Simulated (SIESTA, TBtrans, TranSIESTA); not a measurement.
**5 layers of Au in Ag(111), on the host's in-plane sites: electron transport**

How does 5 layers of Au in Ag(111), on the host's in-plane sites carry current as the voltage rises? The current runs along the third cell vector; the first and last atoms are layers of the leads.

Calculated with SIESTA 5.4.2, TranSIESTA 5.4.2 and TBtrans 5.4.2; LDA, numerical atomic orbitals (SZP), PseudoDojo norm-conserving files converted to PSML; Green functions with half-infinite leads, in the first sound run; inputs show where later runs differ.

**1. Starting point**

The cell holds 18 atoms: 13 Ag and 5 Au. Its edges and angles: a = 2.934 Å, b = 2.934 Å, c = 43.302 Å, α = 90.0°, β = 90.0°, γ = 60.0°. Regions: left electrode layer, 3 atoms (3 Ag); scattering region, 12 atoms (7 Ag and 5 Au); right electrode layer, 3 atoms (3 Ag). The structure's axis is c.

Coordinates:

```xyz
18
Lattice="2.9345 0.0000 0.0000 1.4672 2.5413 0.0000 0.0000 0.0000 43.3021" Properties=species:S:1:pos:R:3 pbc="T T T"
Ag    0.0000    0.0000    1.1980
Ag    1.4672    0.8471    3.5940
Ag    2.9345    1.6942    5.9900
Ag    0.0000    0.0000    8.3860
Ag    1.4672    0.8471   10.7820
Ag    2.9345    1.6942   13.1780
Au    0.0000    0.0000   15.5914
Au    1.4672    0.8471   18.0222
Au    2.9345    1.6942   20.4531
Au    0.0000    0.0000   22.8839
Au    1.4672    0.8471   25.3147
Ag    2.9345    1.6942   27.7281
Ag    0.0000    0.0000   30.1241
Ag    1.4672    0.8471   32.5201
Ag    2.9345    1.6942   34.9161
Ag    0.0000    0.0000   37.3121
Ag    1.4672    0.8471   39.7081
Ag    2.9345    1.6942   42.1041
```

**2. One principal layer of the lead**

The half-infinite leads enter through self-energies, which come from the Hamiltonian of one bulk principal layer. This run also gives the lead's Fermi level, to which the junction is matched.

Input file ELEC.fdf:

```
SystemLabel ELEC
NumberOfAtoms 3
NumberOfSpecies 2
%block ChemicalSpeciesLabel
  1 47 Ag
  2 79 Au
%endblock ChemicalSpeciesLabel
LatticeConstant 1.0 Ang
%block LatticeVectors
  2.934493 0.000000 0.000000
  1.467247 2.541346 0.000000
  0.000000 0.000000 7.188011
%endblock LatticeVectors
AtomicCoordinatesFormat Ang
%block AtomicCoordinatesAndAtomicSpecies
  0.000000 0.000000 1.198002 1
  1.467247 0.847115 3.594005 1
  2.934493 1.694230 5.990009 1
%endblock AtomicCoordinatesAndAtomicSpecies
XC.Functional LDA
XC.Authors PW92
PAO.BasisSize SZP
PAO.EnergyShift 0.01 Ry
PAO.SplitNorm 0.15
Mesh.Cutoff 300 Ry
ElectronicTemperature 300 K
Spin non-polarized
MaxSCFIterations 200
SCF.MustConverge true
SCF.DM.Tolerance 0.0001
SCF.H.Tolerance 0.001 eV
SCF.Mixer.Method Pulay
SCF.Mixer.Weight 0.05
SCF.Mixer.History 10
WriteMullikenPop 1
%block kgrid.MonkhorstPack
  10 0 0 0.0
  0 10 0 0.0
  0 0 14 0.0
%endblock kgrid.MonkhorstPack
Diag.ParallelOverK true
TS.HS.Save true
TS.DE.Save true
```

Run with:

```console
> OMP_NUM_THREADS=1 mpirun -n 4 siesta ELEC.fdf > main.lead.out
```

Output:

```text
[set-up: chosen lines alone; mixer, timer, moment and ruler lines and repeats of a warning are left out throughout]
                           *  WELCOME TO SIESTA  *
reinit: Reading from file ELEC.fdf
reinit: System Label: ELEC
Semicore shell(s) with  8 electrons included in the valence for Ag
Semicore shell(s) with  8 electrons included in the valence for Au
%block PAO.Basis                 # Define Basis set
# WARNING: This information might be incomplete!
Ag                    5                    # Species label, number of l-shells
 n=4   0   1                         # n, l, Nzeta
   2.481
   1.000
 n=5   0   1                         # n, l, Nzeta
   6.776
   1.000
 n=4   1   1                         # n, l, Nzeta
   2.799
   1.000
 n=5   1   1                         # n, l, Nzeta
   6.776
   1.000
 n=4   2   1                         # n, l, Nzeta
   4.378
   1.000
Au                    5                    # Species label, number of l-shells
 n=5   0   1                         # n, l, Nzeta
   2.437
   1.000
 n=6   0   1                         # n, l, Nzeta
   6.057
   1.000
 n=5   1   1                         # n, l, Nzeta
   2.867
   1.000
 n=6   1   1                         # n, l, Nzeta
   6.057
   1.000
 n=5   2   1                         # n, l, Nzeta
   4.668
   1.000
%endblock PAO.Basis
siesta: System type = bulk
initatomlists: Number of atoms, orbitals, and projectors:      3    39    54
redata: Spin configuration                          = none
redata: Mesh Cutoff                                 =   300.0000 Ry
redata: Max. number of SCF Iter                     =      200
Total number of electrons:    57.000000
siesta: k-grid: Number of k-points = 760
Attempting to read DM from file... Failed...
InitMesh: MESH = 30 x 30 x 80 = 72000
InitMesh: Mesh cutoff (required, used) =   300.000   342.345 Ry
[...]
iscf     Eharris(eV)        E_KS(eV)     FreeEng(eV)     dDmax    Ef(eV) dHmax(eV)
   scf:    1   -12626.194088   -12640.897355   -12640.901571  0.651702 -0.637300 10.661495
   scf:    2   -12643.582354   -12642.258585   -12642.262578  0.028828 -0.895168  9.585647
   scf:    3   -12650.855227   -12647.727804   -12647.729692  0.186576 -2.502922  0.523478
   scf:    4   -12647.668244   -12647.712982   -12647.715226  0.016788 -2.643055  0.632085
   scf:    5   -12647.736785   -12647.725301   -12647.727458  0.002838 -2.643332  0.476773
   scf:    6   -12647.739803   -12647.737474   -12647.739423  0.009698 -2.586771  0.144785
   scf:    7   -12647.739360   -12647.738507   -12647.740482  0.001338 -2.594222  0.062417
   scf:    8   -12647.738849   -12647.738695   -12647.740681  0.000585 -2.596144  0.028682
   scf:    9   -12647.738756   -12647.738733   -12647.740726  0.000384 -2.599088  0.003434
mix: Pulay -- inversion failed, > SVD [rank/size] 3 / 8
   scf:   10   -12647.738733   -12647.738733   -12647.740726  0.000013 -2.599258  0.002446
   scf:   11   -12647.738733   -12647.738733   -12647.740726  0.000015 -2.599345  0.001518
   scf:   12   -12647.738733   -12647.738733   -12647.740726  0.000009 -2.599391  0.000991
SCF Convergence by DM+H criterion
max |DM_out - DM_in|         :     0.0000086142
max |H_out - H_in|      (eV) :     0.0009908780
SCF cycle converged after 12 iterations
[...]
siesta: E_KS(eV) =           -12647.7387
[...]
Max    0.001607    constrained
[...]
siesta: Final energy (eV):
siesta:  Band Struct. =   -1837.568720
siesta:       Kinetic =    4294.307468
siesta:       Hartree =    2952.513746
siesta:         Edftu =       0.000000
siesta:       Eso     =       0.000000
siesta:    Ext. field =       0.000000
siesta:         Exch. =   -1730.162467
siesta:         Corr. =    -144.883698
siesta:     Bulk bias =       0.000000
siesta:   Exch.-corr. =   -1875.046165
siesta:  Ion-electron =  -10461.856990
siesta:       Ion-ion =   -7557.656792
siesta:       Ekinion =       0.000000
siesta: D3 dispersion =       0.000000
siesta:         Total =  -12647.738733
siesta:         Fermi =      -2.599391
[...]
WARNING: BASIS_ENTHALPY and BASIS_HARRIS_ENTHALPY files are deprecated. They will be removed in future releases.
[...]
Mulliken Atomic Populations:
Atom #   charge [q] valence [e]  Species
     1    -0.000004   19.000004  Ag
     2     0.000008   18.999992  Ag
     3    -0.000004   19.000004  Ag
--------------------
 Total    -0.000000
[...]
Job completed
Job completed
```

Elapsed: 6.9 s, on 4 MPI ranks of Arm Neoverse V1, shared host; peak memory 0.66 GiB.

This step gave:

```yaml
free_energy: -12647.7407 eV
fermi_energy: -2.599 eV
orbitals: 39
largest_coupling_past_the_next_principal_layer: 0 eV
```

SIESTA lists orbital radii in bohr. The longest on the lead's atoms, 6.78 bohr, is 3.59 Å, so two such orbitals overlap up to 7.17 Å; the nearest atoms of layers two apart are 9.73 Å apart. The projectors of the pseudopotentials let the Hamiltonian reach a little farther than the overlap.

A principal layer may touch only the next one. The stored Hamiltonian has no element past the next layer.

**3. The junction at zero bias**

This step: LDA, numerical atomic orbitals (SZP), PseudoDojo norm-conserving files converted to PSML; open system by non-equilibrium Green functions (TranSIESTA 5.4.2).

The scattering region is made self-consistent with the leads attached; the density comes from a contour in the complex plane, and the charge is free to flow in or out.

Input file DEV.fdf:

```
SystemLabel DEV
NumberOfAtoms 18
NumberOfSpecies 2
%block ChemicalSpeciesLabel
  1 47 Ag
  2 79 Au
%endblock ChemicalSpeciesLabel
LatticeConstant 1.0 Ang
%block LatticeVectors
  2.934493 0.000000 0.000000
  1.467247 2.541346 0.000000
  0.000000 0.000000 43.302106
%endblock LatticeVectors
AtomicCoordinatesFormat Ang
%block AtomicCoordinatesAndAtomicSpecies
  0.000000 0.000000 1.198002 1
  1.467247 0.847115 3.594005 1
  2.934493 1.694230 5.990009 1
  0.000000 0.000000 8.386013 1
  1.467247 0.847115 10.782016 1
  2.934493 1.694230 13.178020 1
  0.000000 0.000000 15.591428 2
  1.467247 0.847115 18.022239 2
  2.934493 1.694230 20.453051 2
  0.000000 0.000000 22.883863 2
  1.467247 0.847115 25.314675 2
  2.934493 1.694230 27.728083 1
  0.000000 0.000000 30.124086 1
  1.467247 0.847115 32.520090 1
  2.934493 1.694230 34.916094 1
  0.000000 0.000000 37.312097 1
  1.467247 0.847115 39.708101 1
  2.934493 1.694230 42.104104 1
%endblock AtomicCoordinatesAndAtomicSpecies
XC.Functional LDA
XC.Authors PW92
PAO.BasisSize SZP
PAO.EnergyShift 0.01 Ry
PAO.SplitNorm 0.15
Mesh.Cutoff 300 Ry
ElectronicTemperature 300 K
Spin non-polarized
MaxSCFIterations 200
SCF.MustConverge true
SCF.DM.Tolerance 0.002
SCF.H.Tolerance 0.03 eV
TS.SCF.DM.Tolerance 0.0001
TS.SCF.H.Tolerance 2.205e-04 Ry
SCF.Mixer.Method Pulay
SCF.Mixer.Weight 0.05
SCF.Mixer.History 10
WriteMullikenPop 1
%block kgrid.MonkhorstPack
  10 0 0 0.0
  0 10 0 0.0
  0 0 2 0.0
%endblock kgrid.MonkhorstPack
%block TS.Elecs
  Left
  Right
%endblock TS.Elecs
%block TS.Elec.Left
  HS ELEC.TSHS
  DM-init bulk
  chemical-potential Left
  semi-inf-direction -A3
  electrode-position 1
  bulk true
  Eta 0.0001 eV
  Out-of-core true
  tbt.Out-of-core false
%endblock TS.Elec.Left
%block TS.Elec.Right
  HS ELEC.TSHS
  DM-init bulk
  chemical-potential Right
  semi-inf-direction +A3
  electrode-position end -1
  bulk true
  Eta 0.0001 eV
  Out-of-core true
  tbt.Out-of-core false
%endblock TS.Elec.Right
%block TS.ChemPots
  Left
  Right
%endblock TS.ChemPots
%block TS.ChemPot.Left
  mu V/2
  contour.eq
    begin
      C-Left
      T-Left
    end
%endblock TS.ChemPot.Left
%block TS.Contour.C-Left
  part circle
  from -130.0 eV + V/2 to -10 kT + V/2
  points 40
  method g-legendre
%endblock TS.Contour.C-Left
%block TS.Contour.T-Left
  part tail
  from prev to inf
  points 10
  method g-fermi
%endblock TS.Contour.T-Left
%block TS.ChemPot.Right
  mu -V/2
  contour.eq
    begin
      C-Right
      T-Right
    end
%endblock TS.ChemPot.Right
%block TS.Contour.C-Right
  part circle
  from -130.0 eV - V/2 to -10 kT - V/2
  points 40
  method g-legendre
%endblock TS.Contour.C-Right
%block TS.Contour.T-Right
  part tail
  from prev to inf
  points 10
  method g-fermi
%endblock TS.Contour.T-Right
TS.Elecs.Neglect.Principal true
TS.Contours.Eq.Pole 2.5 eV
%block TS.Contours.nEq
  neq
%endblock TS.Contours.nEq
%block TS.Contour.nEq.neq
  part line
  from -|V|/2 - 5 kT to |V|/2 + 5 kT
  delta 0.02 eV
  method mid-rule
%endblock TS.Contour.nEq.neq
Diag.ParallelOverK true
SaveElectrostaticPotential true
DM.UseSaveDM true
SolutionMethod transiesta
TS.Voltage 0 eV
TS.SCF.dQ.Converge false
TS.Contours.nEq.Eta 0.005 eV
```

Run with:

```console
> OMP_NUM_THREADS=1 mpirun -n 4 siesta DEV.fdf > main.scf0.out
```

Output:

```text
[set-up: chosen lines alone; mixer, timer, moment and ruler lines and repeats of a warning are left out throughout]
                           *  WELCOME TO SIESTA  *
reinit: Reading from file DEV.fdf
reinit: System Label: DEV
Semicore shell(s) with  8 electrons included in the valence for Ag
Semicore shell(s) with  8 electrons included in the valence for Au
# WARNING: This information might be incomplete!
siesta: System type = bulk
initatomlists: Number of atoms, orbitals, and projectors:     18   234   359
redata: Spin configuration                          = none
redata: Mesh Cutoff                                 =   300.0000 Ry
redata: Max. number of SCF Iter                     =      200
Total number of electrons:   342.000000
siesta: k-grid: Number of k-points = 116
Electrode: Left has very few k-points in the semi-infinite direction, at least 20 is recommended.
ts: Voltage                                         =    0.0000 Volts
ts: Electronic temperature                          =  300.000000 K
ts: Solution method                                 =    BTD
ts:           >> Electrodes <<
ts: >> Left
ts:   Semi-infinite direction for electrode         = negative wrt. E3
ts:   Chemical shift                                =    0.000000 eV
ts:   Electronic temperature                        =  300.000000 K
ts:   Bulk H, S in electrode region                 =    T
ts: >> Right
ts:   Semi-infinite direction for electrode         = positive wrt. E3
ts:   Chemical shift                                =    0.000000 eV
ts:   Electronic temperature                        =  300.000000 K
ts:   Bulk H, S in electrode region                 =    T
ts:            >> Residual contour <<
ts:    Number of poles                              =   16
ts:          >> Equilibrium contour <<
 Left principal cell is perfect!
 Right principal cell is perfect!
Attempting to read DM, EDM from TSDE file... Failed...
Attempting to read DM from file... Failed...
transiesta: Initialization run using siesta
InitMesh: MESH = 30 x 30 x 480 = 432000
InitMesh: Mesh cutoff (required, used) =   300.000   339.599 Ry
[...]
iscf     Eharris(eV)        E_KS(eV)     FreeEng(eV)     dDmax    Ef(eV) dHmax(eV)
   scf:    1   -74441.222160   -74728.059001   -74728.075024  0.678579 -0.392185217.581023
   scf:    2   -39259.324231   -63612.808794   -63612.849190  0.734186 -3.234443**********
   scf:    3   -75921.815164   -74744.946725   -74744.963189  0.709036 -0.631236138.754971
   scf:    4   -74769.748803   -74827.765088   -74827.786407  0.075665 -0.750414 86.286611
   scf:    5   -74862.763871   -74848.719294   -74848.740944  0.051075 -1.269713 44.352260
   scf:    6   -74862.347993   -74865.641433   -74865.657375  0.125179 -3.220925 44.127822
   scf:    7   -74875.555834   -74871.819307   -74871.833413  0.018132 -3.498711 18.172690
   scf:    8   -74873.181969   -74872.676477   -74872.690139  0.004860 -3.567127 12.037915
   scf:    9   -74863.934987   -74870.881053   -74870.891798  0.025529 -3.761781 31.789319
   scf:   10   -74871.662344   -74871.279682   -74871.290421  0.000563 -3.762761 29.363886
   scf:   11   -74874.163474   -74873.007838   -74873.018692  0.004116 -3.777760 14.846460
   scf:   12   -74872.052369   -74873.322512   -74873.333819  0.006807 -3.798706  9.863791
   scf:   13   -74873.142958   -74873.528827   -74873.539732  0.004606 -3.785471  4.920036
   scf:   14   -74873.609256   -74873.594981   -74873.605974  0.003003 -3.771564  1.018104
   scf:   15   -74873.601579   -74873.600221   -74873.611210  0.001048 -3.774146  0.294649
   scf:   16   -74873.600647   -74873.600462   -74873.611445  0.000261 -3.775761  0.151214
   scf:   17   -74873.601517   -74873.601086   -74873.612027  0.000971 -3.775255  0.027093
SCF Convergence by DM+H criterion
max |DM_out - DM_in|         :     0.0009707544
max |H_out - H_in|      (eV) :     0.0270926257
SCF cycle converged after 17 iterations
[...]
*  WELCOME TO TRANSIESTA  *
[...]
transiesta: Initializing bulk DM in electrodes.
[...]
transiesta: Charge distribution, target =    342.00000
Total charge                  [Q]  :    341.99785
Device                        [D]  :    227.58022
Left                          [E1] :    56.57868
Left                 / device [C1] :     0.41935
Right                         [E2] :    56.57868
Right                / device [C2] :     0.41961
Other                         [O]  :      0.42132
Excess charge                [dQ]  : -2.14698E-03
ts-q:         D        E1        C1        E2        C2         dQ
ts-q:   227.555    56.579     0.416    56.579     0.415 -0.353E-01
[...]
iscf     Eharris(eV)        E_KS(eV)     FreeEng(eV)     dDmax    Ef(eV) dHmax(eV)
ts-scf:    1   -83083.506712   -83083.809513   -83083.809513  0.001438 -3.775255  0.649961
ts-q:   227.619    56.579     0.424    56.579     0.419  0.403E-01
ts-scf:    2   -83084.436183   -83084.117157   -83084.117157  0.002690 -3.775255  2.560891
ts-q:   227.586    56.579     0.419    56.579     0.421  0.419E-02
ts-scf:    3   -83083.812127   -83084.018422   -83084.018422  0.001698 -3.775255  0.797822
ts-q:   227.581    56.579     0.419    56.579     0.419 -0.224E-02
ts-scf:    4   -83083.930493   -83083.981567   -83083.981567  0.000794 -3.775255  0.290403
ts-q:   227.577    56.579     0.419    56.579     0.419 -0.612E-02
ts-scf:    5   -83083.961473   -83083.974402   -83083.974402  0.000113 -3.775255  0.110883
ts-q:   227.579    56.579     0.420    56.579     0.419 -0.268E-02
ts-scf:    6   -83084.037216   -83084.003511   -83084.003511  0.000196 -3.775255  0.033792
ts-q:   227.579    56.579     0.420    56.579     0.420 -0.222E-02
ts-scf:    7   -83084.020254   -83084.011572   -83084.011572  0.000070 -3.775255  0.025474
ts-q:   227.579    56.579     0.420    56.579     0.420 -0.178E-02
ts-scf:    8   -83084.033630   -83084.022311   -83084.022311  0.000077 -3.775255  0.016566
ts-q:   227.579    56.579     0.420    56.579     0.420 -0.128E-02
ts-scf:    9   -83084.045518   -83084.033579   -83084.033579  0.000095 -3.775255  0.013575
ts-q:   227.579    56.579     0.420    56.579     0.420 -0.132E-02
ts-scf:   10   -83084.039234   -83084.036431   -83084.036431  0.000028 -3.775255  0.010049
ts-q:   227.579    56.579     0.420    56.579     0.421 -0.133E-02
ts-scf:   11   -83084.044187   -83084.040318   -83084.040318  0.000040 -3.775255  0.006523
ts-q:   227.579    56.579     0.420    56.579     0.421 -0.137E-02
ts-scf:   12   -83084.042040   -83084.041206   -83084.041206  0.000010 -3.775255  0.004437
ts-q:   227.579    56.579     0.421    56.579     0.421 -0.140E-02
ts-scf:   13   -83084.047030   -83084.044138   -83084.044138  0.000036 -3.775255  0.001796
SCF Convergence by DM+H criterion
max |DM_out - DM_in|         :     0.0000357841
max |H_out - H_in|      (eV) :     0.0017963182
     Q(TS) - Q(dev)          :    -0.0014018078
SCF cycle converged after 13 iterations
[...]
siesta: E_KS(eV) =           -74873.5643
[...]
Max    0.265209    constrained
[...]
Max    0.265209    constrained
[...]
transiesta: Charge distribution, target =    342.00000
Total charge                  [Q]  :    341.99860
Device                        [D]  :    227.57886
Left                          [E1] :    56.57868
Left                 / device [C1] :     0.42050
Right                         [E2] :    56.57868
Right                / device [C2] :     0.42056
Other                         [O]  :      0.42132
Excess charge                [dQ]  : -1.40181E-03
[...]
siesta: Final energy (eV):
siesta:  Band Struct. =  -11608.163912
siesta:       Kinetic =   24357.462330
siesta:       Hartree =   16050.799385
siesta:         Edftu =       0.000000
siesta:       Eso     =       0.000000
siesta:    Ext. field =       0.000000
siesta:         Exch. =  -10637.820486
siesta:         Corr. =    -898.524312
siesta:     Bulk bias =       0.000000
siesta:   Exch.-corr. =  -11536.344797
siesta:  Ion-electron =  -58713.187167
siesta:       Ion-ion =  -45032.294055
siesta:       Ekinion =       0.000000
siesta: D3 dispersion =       0.000000
siesta:         Total =  -74873.564305
ts:         E-dN  =       0.000000
ts:     Band Stru =   -7799.585169
ts:       Kinetic =   15771.549124
ts:      Ion-elec =  -58337.753795
ts:         Total =  -83084.044138
siesta:         Fermi =      -3.775255
siesta: Atomic forces (eV/Ang):
siesta:      1    0.000000   -0.000000   -0.001113
siesta:      2   -0.000001    0.000000   -0.000458
siesta:      3    0.000000    0.000001   -0.075050
siesta:      4   -0.000000   -0.000000    0.024319
siesta:      5   -0.000001    0.000000    0.047701
siesta:      6    0.000001    0.000001    0.265209
siesta:      7   -0.000000   -0.000000    0.091544
siesta:      8    0.000000   -0.000001    0.070577
siesta:      9   -0.000000   -0.000001   -0.003465
siesta:     10    0.000000   -0.000000   -0.076341
siesta:     11    0.000000   -0.000001   -0.098764
siesta:     12    0.000000    0.000001   -0.262141
siesta:     13   -0.000000   -0.000000   -0.048344
siesta:     14   -0.000001    0.000000    0.002362
siesta:     15    0.000001    0.000001   -0.025073
siesta:     16    0.000000   -0.000000    0.070851
siesta:     17   -0.000001    0.000000    0.002022
siesta:     18    0.000001    0.000001    0.001113
siesta: ----------------------------------------
siesta:    Tot   -0.000000    0.000002   -0.015052
[...]
WARNING: BASIS_ENTHALPY and BASIS_HARRIS_ENTHALPY files are deprecated. They will be removed in future releases.
[...]
Mulliken Atomic Populations:
Atom #   charge [q] valence [e]  Species
     1    -0.000004   19.000004  Ag
     2     0.000008   18.999992  Ag
     3     0.000406   18.999594  Ag
     4    -0.002696   19.002696  Ag
     5    -0.002340   19.002340  Ag
     6    -0.074991   19.074991  Ag
     7     0.070419   18.929581  Au
     8     0.009040   18.990960  Au
     9     0.001665   18.998335  Au
    10     0.008999   18.991001  Au
    11     0.070460   18.929540  Au
    12    -0.075052   19.075052  Ag
    13    -0.002257   19.002257  Ag
    14    -0.002243   19.002243  Ag
    15    -0.000394   19.000394  Ag
    16     0.000367   18.999633  Ag
    17     0.000018   18.999982  Ag
    18    -0.000004   19.000004  Ag
--------------------
 Total     0.001402
[...]
Job completed
Job completed
```

Elapsed: 76 s, on 4 MPI ranks; peak memory 0.86 GiB.

This step gave:

| Quantity | Value |
| --- | --- |
| orbitals | 234 |
| excess charge of the open region | -0.0014 e |

The open region is not held to a fixed charge; it ends 0.0014 electron under neutrality, which is small.

(Continued in part 2 of 4.)

[Logs are printed without paths, hosts, clocks, repeated set-up lines and the standing remarks that a program may print on its own settings, such as how far it seeks lower states.]

[Hosts, paths, dates, database ids (printed as entryN), source tags and the programs' standing remarks are cut or masked in the printed files.]

[The hand estimate by Mott's formula is printed only where it lies within 25 % of the full integral.]
